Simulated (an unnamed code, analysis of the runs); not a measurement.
# linear As chain: one bond drawn out, part 2 of 3

Wanted: the passage from contact to tunnelling in a linear As chain.

unnamed code; DFT PBE, plane waves, PAW; relaxation of a chain's period (the session's first sound run).

So far, conductance of the junction (G₀): step 4 (transmission between the leads, stretch of the bond -0.2 Å) 2.91; step 5 (stretch of the bond 0.3 Å) 2.76; step 7 (stretch of the bond 0.7 Å) 1.85.

**8. Transmission, stretch of the bond 1.2 Å**

The bond is now opened by 1.2 Å, the other bonds kept.

The cell differs from the one that the last finished run ended in (c 33.279 → 33.779 Å).

input.yaml reads:

```yaml
crystal:
  lattice:
    - [7.5, 0.0, 0.0]
    - [0.0, 7.5, 0.0]
    - [0.0, 0.0, 33.778866525]
  atoms:
    - { symbol: As, position: [0.5, 0.5, 0.0] }
    - { symbol: As, position: [0.5, 0.5, 0.068891059] }
    - { symbol: As, position: [0.5, 0.5, 0.137782118] }
    - { symbol: As, position: [0.5, 0.5, 0.206673178] }
    - { symbol: As, position: [0.5, 0.5, 0.275564237] }
    - { symbol: As, position: [0.5, 0.5, 0.344455296] }
    - { symbol: As, position: [0.5, 0.5, 0.413346355] }
    - { symbol: As, position: [0.5, 0.5, 0.517762585] }
    - { symbol: As, position: [0.5, 0.5, 0.586653645] }
    - { symbol: As, position: [0.5, 0.5, 0.655544704] }
    - { symbol: As, position: [0.5, 0.5, 0.724435763] }
    - { symbol: As, position: [0.5, 0.5, 0.793326822] }
    - { symbol: As, position: [0.5, 0.5, 0.862217882] }
    - { symbol: As, position: [0.5, 0.5, 0.931108941] }
kpoints:
  mp_grid: { grid: [1, 1, 4] }
scf:
  occupations: { method: fermi_dirac, width: 0.05 }
hamiltonian:
  xc: pbe
output:
  transmission:
    e_range: [-2, 2]
    de: 0.035
    kmesh: [1, 1]
    reduced_basis: true
    leads: [[13, 0]]
  dos: { projected: true, e_range: [-4, 3] }
  write_potential: true
  write_density: true
  volumetric_format: npy
```

Run with:

```console
dft run input.yaml --threads 4 --pin off --max-ram 8192MiB --backend cpu --events-out ev --progress --plain --runs-dir out
```

Run time: 13 s. Hardware: 4 threads of AMD EPYC 9R45, shared host; peak memory 3.5 GiB.

Table of transmission, one spin by energy, zero at the Fermi level:

| energy (eV) | transmission, one spin |
| --- | --- |
| -2.00 | 0.257 |
| -1.90 | 0.272 |
| -1.79 | 0.287 |
| -1.69 | 0.302 |
| -1.58 | 0.319 |
| -1.48 | 0.341 |
| -1.37 | 0.362 |
| -1.23 | 0.381 |
| -1.12 | 0.386 |
| -1.02 | 0.388 |
| -0.92 | 0.392 |
| -0.81 | 0.403 |
| -0.70 | 0.421 |
| -0.60 | 0.450 |
| -0.49 | 0.494 |
| -0.39 | 0.552 |
| -0.28 | 0.622 |
| -0.18 | 0.690 |
| -0.07 | 0.735 |
| -0.01 | 0.747 |
| 0.03 | 0.747 |
| 0.07 | 0.744 |
| 0.17 | 0.723 |
| 0.28 | 0.693 |
| 0.38 | 0.667 |
| 0.48 | 0.649 |
| 0.59 | 0.640 |
| 0.69 | 0.640 |
| 0.80 | 0.647 |
| 0.91 | 0.658 |
| 1.01 | 0.672 |
| 1.11 | 0.684 |
| 1.22 | 0.692 |
| 1.32 | 0.695 |
| 1.36 | 0.694 |
| 1.47 | 0.690 |
| 1.57 | 0.682 |
| 1.68 | 0.674 |
| 1.78 | 0.667 |
| 1.89 | 0.661 |
| 1.99 | 0.657 |

The conductance is 0.744 G₀, with 3 channels a spin open in the lead. The conductance is 0.40 times that of the last run that gave one. The lead's Hamiltonian steps by 68.9 meV, which the program calls too much for a lead.

**9. Transmission between the leads, stretch of the bond 1.8 Å**

The bond is now opened by 1.8 Å, the other bonds kept.

The cell differs from the one that the last finished run ended in (c 33.779 → 34.379 Å).

input.yaml reads:

```yaml
crystal:
  lattice:
    - [7.5, 0.0, 0.0]
    - [0.0, 7.5, 0.0]
    - [0.0, 0.0, 34.378866525]
  atoms:
    - { symbol: As, position: [0.5, 0.5, 0.0] }
    - { symbol: As, position: [0.5, 0.5, 0.067688732] }
    - { symbol: As, position: [0.5, 0.5, 0.135377465] }
    - { symbol: As, position: [0.5, 0.5, 0.203066197] }
    - { symbol: As, position: [0.5, 0.5, 0.270754929] }
    - { symbol: As, position: [0.5, 0.5, 0.338443662] }
    - { symbol: As, position: [0.5, 0.5, 0.406132394] }
    - { symbol: As, position: [0.5, 0.5, 0.526178874] }
    - { symbol: As, position: [0.5, 0.5, 0.593867606] }
    - { symbol: As, position: [0.5, 0.5, 0.661556338] }
    - { symbol: As, position: [0.5, 0.5, 0.729245071] }
    - { symbol: As, position: [0.5, 0.5, 0.796933803] }
    - { symbol: As, position: [0.5, 0.5, 0.864622535] }
    - { symbol: As, position: [0.5, 0.5, 0.932311268] }
kpoints:
  mp_grid: { grid: [1, 1, 4] }
scf:
  occupations: { method: fermi_dirac, width: 0.05 }
hamiltonian:
  xc: pbe
output:
  transmission:
    e_range: [-2, 2]
    de: 0.035
    kmesh: [1, 1]
    reduced_basis: true
    leads: [[13, 0]]
  dos: { projected: true, e_range: [-4, 3] }
  write_potential: true
  write_density: true
  volumetric_format: npy
  elf: true
```

It took 12 s on 4 threads; peak memory 3.6 GiB; 46 s of CPU time.

The conductance is 0.191 G₀, with 3 channels a spin open in the lead. The conductance is 0.26 times that of the last run that gave one. The lead's Hamiltonian steps by 72.8 meV, which the program calls too much for a lead.

**10. Conductance and thermopower from T(E)**

This step: Landauer integrals over the computed T(E), interpolated linearly between its energies (analysis of the runs above).

This step gave:

| Property | Result |
| --- | --- |
| conductance at 300 K, interpolated from T(E) | 0.1911 G₀ |
| thermopower at 300 K | -1.648 μV/K |
| Lorenz number over L0 | 0.9877 |

T(E) held rigid; rough near sharp steps of T(E). The conductance at 300 K by shift of the leads' level:

shift of the leads' level (eV), conductance at 300 K (G₀) and a bar from the least value:
```
    -1.65      0.069 
    -1.55      0.074 #
    -1.45      0.078 ##
    -1.40      0.081 ##
    -1.30      0.085 ###
    -1.20      0.089 ####
    -1.10      0.091 ####
    -1.05      0.092 ####
    -0.95      0.095 #####
    -0.85      0.098 #####
    -0.75      0.103 ######
    -0.65      0.109 #######
    -0.60      0.114 ########
    -0.50      0.124 ##########
    -0.40      0.137 #############
    -0.30      0.153 ################
    -0.20      0.170 ###################
    -0.15      0.177 ####################
    -0.05      0.188 ######################
     0.05      0.192 #######################
     0.15      0.191 #######################
     0.20      0.190 ######################
     0.30      0.186 ######################
     0.40      0.184 #####################
     0.50      0.183 #####################
     0.60      0.184 #####################
     0.65      0.185 ######################
     0.75      0.189 ######################
     0.85      0.194 #######################
     0.95      0.201 ########################
     1.05      0.207 ##########################
     1.10      0.210 ##########################
     1.20      0.216 ###########################
     1.30      0.220 ############################
     1.40      0.224 #############################
     1.45      0.225 #############################
     1.55      0.228 ##############################
     1.65      0.230 ##############################
```

T(E) held rigid; rough near sharp steps of T(E). Thermopower at 300 K against shift of the leads' level:

| shift of the leads' level (eV) | thermopower at 300 K (μV/K) |
| --- | --- |
| -1.6 | -4.40 |
| -1.4 | -4.28 |
| -1.2 | -2.39 |
| -1.0 | -2.05 |
| -0.8 | -3.44 |
| -0.6 | -5.64 |
| -0.4 | -7.89 |
| -0.2 | -6.81 |
| 0.0 | -1.65 |
| 0.2 | 1.32 |
| 0.4 | 0.705 |
| 0.6 | -0.849 |
| 0.8 | -2.01 |
| 1.0 | -2.31 |
| 1.2 | -1.74 |
| 1.4 | -0.997 |
| 1.6 | -0.803 |

The two levels move by half the bias each and T(E) is held rigid. Table of current from the zero-bias T(E) by bias:

| bias (V) | current from the zero-bias T(E) (μA) |
| --- | --- |
| 0.000 | 0 |
| 0.100 | 1.48 |
| 0.200 | 2.95 |
| 0.300 | 4.39 |
| 0.400 | 5.80 |
| 0.500 | 7.17 |
| 0.600 | 8.51 |
| 0.700 | 9.80 |
| 0.800 | 11.1 |
| 0.900 | 12.3 |
| 1.000 | 13.5 |
| 1.100 | 14.7 |
| 1.200 | 15.8 |
| 1.300 | 17.0 |
| 1.400 | 18.1 |
| 1.500 | 19.2 |
| 1.600 | 20.4 |
| 1.700 | 21.5 |
| 1.800 | 22.6 |
| 1.900 | 23.8 |
| 2.000 | 24.9 |

The thermopower is -1.65 μV/K. The Lorenz ratio is 0.99, where the Wiedemann-Franz law gives 1. Moving the level by up to 0.1 eV either way gives -4.4 to 0.40 μV/K.

**11. Transmission, stretch of the bond 2.5 Å**

This step: DFT PBE, plane waves, PAW; transmission of a junction in a chain (unnamed code).

The bond is now opened by 2.5 Å, the other bonds kept.

The cell differs from the one that the last finished run ended in (c 34.379 → 35.079 Å).

input.yaml reads:

```yaml
crystal:
  lattice:
    - [7.5, 0.0, 0.0]
    - [0.0, 7.5, 0.0]
    - [0.0, 0.0, 35.078866525]
  atoms:
    - { symbol: As, position: [0.5, 0.5, 0.0] }
    - { symbol: As, position: [0.5, 0.5, 0.066338001] }
    - { symbol: As, position: [0.5, 0.5, 0.132676003] }
    - { symbol: As, position: [0.5, 0.5, 0.199014004] }
    - { symbol: As, position: [0.5, 0.5, 0.265352005] }
    - { symbol: As, position: [0.5, 0.5, 0.331690007] }
    - { symbol: As, position: [0.5, 0.5, 0.398028008] }
    - { symbol: As, position: [0.5, 0.5, 0.535633991] }
    - { symbol: As, position: [0.5, 0.5, 0.601971992] }
    - { symbol: As, position: [0.5, 0.5, 0.668309993] }
    - { symbol: As, position: [0.5, 0.5, 0.734647995] }
    - { symbol: As, position: [0.5, 0.5, 0.800985996] }
    - { symbol: As, position: [0.5, 0.5, 0.867323997] }
    - { symbol: As, position: [0.5, 0.5, 0.933661999] }
kpoints:
  mp_grid: { grid: [1, 1, 4] }
scf:
  occupations: { method: fermi_dirac, width: 0.05 }
hamiltonian:
  xc: pbe
output:
  transmission:
    e_range: [-2, 2]
    de: 0.035
    kmesh: [1, 1]
    reduced_basis: true
    leads: [[13, 0]]
  dos: { projected: true, e_range: [-4, 3] }
  write_potential: true
  write_density: true
  volumetric_format: npy
```

Run time: 12 s. Hardware: 4 threads; peak memory 3.6 GiB.

The conductance is 0.0359 G₀, with 3 channels a spin open in the lead. The conductance is 0.19 times that of the last run that gave one. The lead's Hamiltonian steps by 73.8 meV, which the program calls too much for a lead. The largest term of the program's error estimate is 6 %.

**12. Transmission, stretch of the bond 3.3 Å**

The bond is now opened by 3.3 Å, the other bonds kept.

The cell differs from the one that the last finished run ended in (c 35.079 → 35.879 Å).

input.yaml, the sections that differ from step 11:

```yaml
crystal:
  lattice:
    - [7.5, 0.0, 0.0]
    - [0.0, 7.5, 0.0]
    - [0.0, 0.0, 35.878866525]
  atoms:
    - { symbol: As, position: [0.5, 0.5, 0.0] }
    - { symbol: As, position: [0.5, 0.5, 0.064858846] }
    - { symbol: As, position: [0.5, 0.5, 0.129717693] }
    - { symbol: As, position: [0.5, 0.5, 0.194576539] }
    - { symbol: As, position: [0.5, 0.5, 0.259435386] }
    - { symbol: As, position: [0.5, 0.5, 0.324294232] }
    - { symbol: As, position: [0.5, 0.5, 0.389153079] }
    - { symbol: As, position: [0.5, 0.5, 0.545988075] }
    - { symbol: As, position: [0.5, 0.5, 0.610846921] }
    - { symbol: As, position: [0.5, 0.5, 0.675705768] }
    - { symbol: As, position: [0.5, 0.5, 0.740564614] }
    - { symbol: As, position: [0.5, 0.5, 0.805423461] }
    - { symbol: As, position: [0.5, 0.5, 0.870282307] }
    - { symbol: As, position: [0.5, 0.5, 0.935141154] }
# kpoints, scf, hamiltonian, output: as in step 11
```

It took 13 s on 4 threads; peak memory 3.7 GiB; 47 s of CPU time.

The conductance is 0.00528 G₀, with 3 channels a spin open in the lead. The conductance is 0.15 times that of the last run that gave one. The lead's Hamiltonian steps by 73.9 meV, which the program calls too much for a lead. The largest term of the program's error estimate is 9 %.

**13. Transmission between the leads, stretch of the bond 4.2 Å**

The bond is now opened by 4.2 Å, the other bonds kept.

The cell differs from the one that the last finished run ended in (c 35.879 → 36.779 Å).

input.yaml, the sections that differ from step 12:

```yaml
crystal:
  lattice:
    - [7.5, 0.0, 0.0]
    - [0.0, 7.5, 0.0]
    - [0.0, 0.0, 36.778866525]
  atoms:
    - { symbol: As, position: [0.5, 0.5, 0.0] }
    - { symbol: As, position: [0.5, 0.5, 0.063271713] }
    - { symbol: As, position: [0.5, 0.5, 0.126543426] }
    - { symbol: As, position: [0.5, 0.5, 0.18981514] }
    - { symbol: As, position: [0.5, 0.5, 0.253086853] }
    - { symbol: As, position: [0.5, 0.5, 0.316358566] }
    - { symbol: As, position: [0.5, 0.5, 0.379630279] }
    - { symbol: As, position: [0.5, 0.5, 0.557098008] }
    - { symbol: As, position: [0.5, 0.5, 0.620369721] }
    - { symbol: As, position: [0.5, 0.5, 0.683641434] }
    - { symbol: As, position: [0.5, 0.5, 0.746913147] }
    - { symbol: As, position: [0.5, 0.5, 0.81018486] }
    - { symbol: As, position: [0.5, 0.5, 0.873456574] }
    - { symbol: As, position: [0.5, 0.5, 0.936728287] }
# kpoints, scf, hamiltonian, output: as in step 12
```

It took 13 s on 4 threads; peak memory 3.8 GiB; 49 s of CPU time.

Table of transmission, one spin by energy, zero at the Fermi level:

| energy (eV) | transmission, one spin |
| --- | --- |
| -2.000 | 8.1e-5 |
| -1.895 | 9.0e-5 |
| -1.790 | 9.9e-5 |
| -1.685 | 1.1e-4 |
| -1.615 | 1.2e-4 |
| -1.510 | 1.3e-4 |
| -1.405 | 1.4e-4 |
| -1.300 | 1.6e-4 |
| -1.195 | 1.7e-4 |
| -1.090 | 1.9e-4 |
| -0.985 | 2.1e-4 |
| -0.915 | 2.2e-4 |
| -0.810 | 2.5e-4 |
| -0.705 | 2.8e-4 |
| -0.600 | 3.1e-4 |
| -0.495 | 3.5e-4 |
| -0.390 | 3.9e-4 |
| -0.285 | 4.5e-4 |
| -0.215 | 4.9e-4 |
| -0.110 | 5.5e-4 |
| -0.005 | 6.1e-4 |
| 0.100 | 6.6e-4 |
| 0.205 | 7.2e-4 |
| 0.310 | 7.7e-4 |
| 0.415 | 8.4e-4 |
| 0.485 | 8.9e-4 |
| 0.590 | 9.7e-4 |
| 0.695 | 0.00106 |
| 0.800 | 0.00117 |
| 0.905 | 0.00129 |
| 1.010 | 0.00143 |
| 1.115 | 0.00159 |
| 1.185 | 0.00171 |
| 1.290 | 0.00190 |
| 1.395 | 0.00212 |
| 1.500 | 0.00237 |
| 1.605 | 0.00266 |
| 1.710 | 0.00300 |
| 1.815 | 0.00341 |
| 1.885 | 0.00372 |

The conductance is 6.1e-4 G₀, with 3 channels a spin open in the lead. The conductance is 0.12 times that of the last run that gave one. The lead's Hamiltonian steps by 73.9 meV, which the program calls too much for a lead. The largest term of the program's error estimate is 13 %.

**14. Side by side**

Times are for 4 threads of AMD EPYC 9R45, shared host. The runs compared:

| no. | stretch of the bond (Å) | conductance at 300 K (G₀) | time | memory (GiB) |
| --- | --- | --- | --- | --- |
| 1 | -0.2 | 2.912 | 11 s | 3.4 |
| 2 | 0.3 | 2.764 | 13 s | 3.4 |
| 3 | 0.7 | 1.852 | 13 s | 3.4 |
| 4 | 1.2 | 0.7439 | 13 s | 3.5 |
| 5 | 1.8 | 0.1912 | 12 s | 3.6 |
| 6 | 2.5 | 0.03587 | 12 s | 3.6 |
| 7 | 3.3 | 0.005281 | 13 s | 3.7 |
| 8 | 4.2 | 6.11e-4 | 13 s | 3.8 |

(Continued in part 3 of 3.)

[Logs are printed without paths, hosts, clocks, repeated set-up lines and the standing remarks that a program may print on its own settings, such as how far it seeks lower states.]

[Hosts, paths, dates, database ids (printed as entryN), source tags and the programs' standing remarks are cut or masked in the printed files.]
